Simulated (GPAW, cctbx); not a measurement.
# Bonding in KVF3 as X-rays see it

Aim: compute the bonding part of the density of KVF3, find which reflections carry it, and see how it biases an ordinary refinement.

The structure was built from the perovskite structure type, with a starting volume within about 10 % of a database entry's, and then relaxed; it need not be the stable form. All numbers below are calculated.

## 1. Find the equilibrium geometry

The density hangs on the geometry, so cell and atoms are relaxed first, with the symmetry held. The cutoff is set higher than for the density because stress converges slowly with plane waves.

Settings: GPAW 26.7.0, PBE, 900 eV, 4×4×4 k-points, Fermi–Dirac width 0.05 eV, spin-polarised, BFGS to 0.03 eV/Å.

```text
cell
1.0
     4.273238516    0.000000000    0.000000000
     0.000000000    4.273238516    0.000000000
     0.000000000    0.000000000    4.273238516
K V F
1 1 3
Direct
0.000000000 0.000000000 0.000000000
0.500000000 0.500000000 0.500000000
0.000000000 0.500000000 0.500000000
0.500000000 0.000000000 0.500000000
0.500000000 0.500000000 0.000000000
```

```console
$ OMP_NUM_THREADS=1 mpirun -n 4 gpaw python run.py > gpaw.log
```

```text
BFGS:    0      -28.292125        0.454206
BFGS:    1      -28.297606        0.433298
BFGS:    2      -28.329616        0.061147
BFGS:    3      -28.335987        0.006033
cell  4.1683 4.1683 4.1683  90.00 90.00 90.00
volume 72.423 A^3, largest force 0.000 eV/A, largest stress 0.07 GPa
```

After 3 steps the volume has changed by -7.2 % and the energy by -0.044 eV; the largest stress left is 0.07 GPa. It took 50 s on 4 cores of Intel(R) Xeon(R) CPU @ 2.60GHz (Ice Lake) (shared host), peak memory 1.1 GiB.

Relaxed structure: Pm-3m (no. 221), a = 4.1683 Å, b = 4.1683 Å, c = 4.1683 Å, α = 90.00°, β = 90.00°, γ = 90.00°.

```csv
atom,mult.,x,y,z
V1,1,1/2,1/2,1/2
K1,1,0,0,0
F1,3,0,1/2,1/2
```

## 2. Density and charge transfer

X-rays see the whole electron density, so the PAW density is rebuilt with its core regions. Subtracting spherical free atoms from the same code cancels the cores and leaves the deformation density Δρ, the part due to bonding.

Settings: PBE, 550 eV, 5×5×5 k-points, Fermi–Dirac width 0.05 eV, spin-polarised; primitive cell of 5 atoms.

```console
$ OMP_NUM_THREADS=1 mpirun -n 4 gpaw python run.py > gpaw.log
```

```text
|iter:   1|       0s |  -28.390733 | -0.05 |       |  +2.0066|
|iter:   2|       0s |  -28.201190 | -1.84 | -1.06 |  +2.0563|
|iter:   3|       1s |  -27.937736 | -0.89 | -1.09 |  +2.6276|
...
|iter:   8|       4s |  -28.057281c| -5.81 | -3.61 |  +3.0003|
|iter:   9|       4s |  -28.057282c| -7.15 | -4.43c|  +3.0001|
|iter:  10|       5s |  -28.057282c| -7.63c| -4.83c|  +3.0000|
```

```text
grid (48, 48, 48)  electrons 69.000  moved by bonding 1.314 e
deformation density beyond 0.5 A of the nuclei: max 0.701, min -0.900 e/A^3
atom        x       y       z   Voronoi charge  moment
V 1    0.5000  0.5000  0.5000      0.031       2.57
K 2    0.0000  0.0000  0.0000      0.275       0.00
F 3    0.0000  0.5000  0.5000     -0.102       0.02
F 4    0.5000  0.0000  0.5000     -0.102       0.02
F 5    0.5000  0.5000  0.0000     -0.102       0.02
mean inner potential of superposed free atoms 14.651 V
total magnetic moment 3.000 muB
```

Deformation density in a plane through the shortest contact of the V atom at the origin, in 0.01 e/Å³ (clipped at ±99); x from -1.6 to 3.7 Å, y from 2.4 down to -2.4 Å:

```text
 -2  -1   2  12   .   .  12   3  -1  -2  -2  -2  -2  -1   3  12
 -2  -1   3  13   .   .  12   4  -1  -2  -2  -2  -2  -1   4  10
 -2  -2   1   8   8   7   9   2  -2  -2  -2  -2  -2  -2   2  10
 -2  -3  -2   0   2   3   0  -2  -3  -2  -1  -1  -2  -3  -2   1
  2  -1  -3  -2 -15 -17  -2  -3  -2   2   4   4   2  -2  -3  -3
 12   2  -5  12   .   .  15  -5   2  11   .   .  11   1  -5  18
  3   4 -15 -82   .   . -94 -17   3   8   .   .  10   2 -19 -99
 12   2  -5  12   .   .  15  -5   2  11   .   .  11   1  -5  18
  2  -1  -3  -2 -15 -17  -2  -3  -2   2   4   4   2  -2  -3  -3
 -2  -3  -2   0   2   3   0  -2  -3  -2  -1  -1  -2  -3  -2   1
 -2  -2   1   8   8   7   9   2  -2  -2  -2  -2  -2  -2   2  10
 -2  -1   3  13   .   .  12   4  -1  -2  -2  -2  -2  -1   4  10
 -2  -1   2  12   .   .  12   3  -1  -2  -2  -2  -2  -1   3  12
```

Atoms in or within 0.15 Å of the plane: V (0.0, 0.0), F (2.1, 0.0), F (0.0, 2.1), F (0.0, -2.1) Å. Dots mark points within about 0.45 Å of a nucleus; large values next to them are atomic features.

F gains most (-0.10 e) and K loses most (+0.28 e), as electronegativity suggests. Such charges fall far short of formal ones, since overlapping free atoms already put density on their neighbours. Along the shortest contact from the V atom at the map's origin, V–F at 2.08 Å, Δρ is -0.05 e/Å³ at the midpoint and highest, +0.14, 1.45 Å from V (points within 0.5 Å of a nucleus left out): density leaves the middle of this contact. At the midpoints of other shortest contacts it is -0.01 (K–F, 2.95 Å) and -0.03 (F–F, 2.95 Å) e/Å³. Point values carry grid noise of about 0.01 e/Å³. The cell's moment is 3.00 μB; the largest inside an atomic sphere is 2.57 μB. The run needed 10 iterations, 12 s.

## 3. Structure factors

The Fourier components of Δρ, added to those of the free atoms, give the static X-ray structure factors; the Mott–Bethe relation turns them into the Fourier components V of the potential that fast electrons feel.

```text
static structure factors of the conventional cell: F in electrons, V (Mott-Bethe) in volts
   h  k  l      d  |F| table  |F| free   |F| DFT   change   |V| free  |V| DFT  change %
   0  1  0  4.1683    11.618    11.583    11.938    0.355     1.558    1.168    -25.0
   0  1  1  2.9474    25.411    25.410    25.309   -0.101     4.173    4.228      1.3
   1  1  1  2.4066    16.453    16.395    16.903    0.509     2.421    2.235     -7.7
   0  2  0  2.0842    46.381    46.204    46.766    0.562     6.267    6.112     -2.5
   0  2  1  1.8641     8.701     8.605     8.792    0.187     0.967    0.925     -4.3
   1  2  1  1.7017    20.174    20.177    20.202    0.026     2.350    2.345     -0.2
   0  2  2  1.4737    36.580    36.539    36.673    0.133     4.462    4.443     -0.4
   1  2  2  1.3894     6.967     6.935     7.028    0.093     0.741    0.730     -1.5
   0  3  0  1.3894     6.967     6.935     6.852   -0.083     0.741    0.751      1.4
   0  3  1  1.3181    17.394    17.418    17.335   -0.083     1.713    1.723      0.5
   1  3  1  1.2568     8.857     8.868     8.881    0.013     1.413    1.411     -0.1
   2  2  2  1.2033    30.825    30.865    30.928    0.063     3.494    3.489     -0.2
   0  3  2  1.1561     5.672     5.681     5.695    0.013     0.619    0.618     -0.2
   1  3  2  1.1140    15.673    15.697    15.717    0.020     1.359    1.357     -0.1
```

The largest X-ray change is +0.56 e on 020, 1.2 % of |F|. For electrons V goes as (Z − F)/g², so a change of F counts against Z − F, which is small at low angle and wherever the atoms' terms cancel: |V| of 010 moves by -25.0 % (1.56 to 1.17 V) against +3.1 % in |F|. The tabulated Hartree–Fock atoms differ from the free DFT atoms by up to 0.18 e, so the choice of reference atom matters too.

## 4. Which functional?

The same geometry is run with other functionals, to see whether the bonding signal is larger than the spread between approximations. Free atoms are LDA for LDA and PBE otherwise. Any other changed setting is in the row's label.

| run | ΔF 020 (e) | ΔF 111 (e) | ΔF 010 (e) | q(F) (e) | moved (e) | time |
| --- | --- | --- | --- | --- | --- | --- |
| PBE | +0.562 | +0.509 | +0.355 | -0.102 | 1.314 | 12 s |
| LDA | +0.486 | +0.455 | +0.334 | -0.098 | 1.226 | 11 s |
| RPBE | +0.613 | +0.549 | +0.365 | -0.105 | 1.379 | 13 s |

At the base's settings ΔF(020) spans +0.486 to +0.613 e, a spread of 23 % of the PBE value; over the three listed reflections the spread is at most 23 %, so sign and size hold across the functionals. Times are from shared hosts.

## 5. What a spherical-atom refinement makes of it

Routine crystallography fits spherical atoms. To see the bias, intensities are simulated from tabulated atoms plus the DFT change ΔF, so that bonding alone can misfit (2468 reflections of the full sphere, merged to the counts below, to 0.5 Å, 1 % proportional noise plus counting noise, assumed isotropic U as listed, Δρ smeared by the mean U) and refined with cctbx over different ranges.

| range | data | R1 | GooF | U V1 (true 0.0055) | U K1 (true 0.0058) | U F1 (true 0.0072) | largest shift (Å) | Δρ max, min (e/Å³) |
| --- | --- | --- | --- | --- | --- | --- | --- | --- |
| all data | 90 | 0.0091 | 3.70 | 0.0056 | 0.0059 | 0.0072 | 0.0000 | 0.53, -0.67 |
| low resolution, d > 0.84 | 24 | 0.0069 | 3.82 | 0.0059 | 0.0064 | 0.0076 | 0.0000 | 0.11, -0.16 |
| high order, d < 0.75 | 57 | 0.0090 | 3.12 | 0.0055 | 0.0058 | 0.0071 | 0.0000 | 0.31, -0.54 |
| occupancies free, d > 0.7 | 39 | 0.0073 | 4.01 | 0.0058 | 0.0060 | 0.0079 | 0.0000 | 0.19, -0.33 |

With all data GooF is 3.70, so the misfit of spherical atoms stands above the noise; the top residual peak lies 0.56 Å from V and 1.82 Å from F. No U is off by more than 3 s.u. at low resolution. Symmetry fixes every coordinate, so the shifts are zero by construction. With V1 held at 1 and the scale free, the other occupancies refine to K1 0.996(0.005) and F1 1.013(0.007), within three s.u. of full.

## 6. Answer

Bonding moves 1.31 e in the primitive cell of KVF3 and changes the structure factors of the conventional cell in the table above by at most 0.56 e (020, 1.2 %), and among reflections above 2 % of the strongest by up to 3.1 % (111). The shortest bond, V–F, has Δρ = -0.05 e/Å³ at its midpoint, a depletion. At the base's settings ΔF(020) spans +0.486 to +0.613 e, a spread of 23 % of the PBE value; over the three listed reflections the spread is at most 23 %, so sign and size hold across the functionals. With all data GooF is 3.70, so the misfit of spherical atoms stands above the noise. Limits: static density, frozen cores, no spin–orbit coupling; a ferromagnetic start is the only order tried, and the real ground state may be antiferromagnetic or insulating; no Hubbard U on V.

[Outputs are excerpts: Python notices, other lines and further rows are left out; steps that failed or that the build refused (PBEsol, TPSS) are not shown.]

[Logs are printed without paths, hosts, clocks, repeated set-up lines and the standing remarks that a program may print on its own settings, such as how far it seeks lower states.]
